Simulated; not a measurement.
# Mo/SiC/Mo: predicting the conductance of a thicker barrier

**Method.** Plane waves with PAW datasets, PBE. Interfaces are relaxed in a short slab (with D3(BJ) where the barrier is layered), set between ideal electrode layers that go on as semi-infinite leads, and the zero-bias conductance G at 300 K comes from T(E) on a typed mesh. The error is the largest of the program's estimates from energy step, mesh, the leads' potential steps and neutrality; its separate bound for narrow resonances between the energies solved isn't counted and can be far larger. The lower electrode is Mo (bcc 001), the upper Mo (bcc 001) and the barrier SiC (zinc blende 001), on a net of side 3.097 Å; d is the distance between the electrodes' last planes.

The runs shown:

| planes in the barrier | d (Å) | G (S/m²) | error (%) | lead step (meV) |
| --- | --- | --- | --- | --- |
| 5 | 7.30 | 5.54e13 | 41 | 51 |
| 7 | 9.49 | 1.27e13 | 56 | 51 |
| 9 | 11.68 | 3.48e12 | 43 | 51 |
| 11 | 13.87 | 8.72e11 | 45 | 51 |
| 13 | 16.06 | 2.59e11 | 39 | 51 |
| 15 | 18.25 | 6.99e10 | 36 | 51 |
| 19 | 22.62 | 7.58e9 | 48 | 51 |

Task: A further run has 21 planes, d = 24.81 Å. Fit G ∝ exp(−βd) to the rows shown and predict its conductance.

**Worked fit.** Take y = ln G: 31.65, 30.17, 28.88, 27.49, 26.28, 24.97 and 22.75. The means are d = 14.18 Å and y = 27.46; Σ(Δd Δy) = −97.17 and Σ(Δd)² = 167.01, so the slope is −0.582 Å⁻¹ (β = 0.582 Å⁻¹). At d = 24.81 Å, y = 27.46 − 0.582 × 10.63 = 21.27, or G = 1.73e9 S/m².

**The withheld run.** The run gave 2.95e9 S/m², with an error estimate of 73 % and a lead step of 51 meV. The prediction is 0.587 times that, too low by 41 %. That lies within the runs' own error estimates, carried through the fit.

**Limits.** The interfaces are ideal, one cell wide, strained to a common net and relaxed from one registry with their symmetry kept. PBE's gaps are too small, so true decay constants are likely larger where the Fermi level lies deep in a gap. No spin-orbit coupling, phonons, disorder or image charges enter. The rows shown are chosen by tests on error estimates (under 100 to 120 %), lead steps (under 150 meV, though the program warns over 25), intact interfaces and, for fits, a steady trend in the rows shown; the data set holds 414 series of this kind, and not all pass.

Measured cost of this study's runs, whether or not they are used above (PBE, cutoff 420 eV), all on 4 threads of Arm Neoverse V2, shared host:

| run | formula | atoms | k-mesh | wall time |
| --- | --- | --- | --- | --- |
| cell relaxation | Mo | 2 | 12×12×10 | 4.7 s |
| relaxation of atoms | Si4Mo8C5 | 17 | 8×8×1 | 86 s |
| SCF and transmission | Si2Mo22C3 | 27 | 10×10×1 | 7.2 min |
| SCF and transmission | Si3Mo22C4 | 29 | 10×10×1 | 7.6 min |
| SCF and transmission | Si4Mo22C5 | 31 | 10×10×1 | 8.3 min |
| SCF and transmission | Si5Mo22C6 | 33 | 10×10×1 | 9 min |
| SCF and transmission | Si6Mo22C7 | 35 | 10×10×1 | 9.9 min |
| SCF and transmission | Si7Mo22C8 | 37 | 10×10×1 | 9.9 min |
| SCF and transmission | Si9Mo22C10 | 41 | 10×10×1 | 12 min |
| SCF and transmission | Si10Mo22C11 | 43 | 10×10×1 | 12 min |
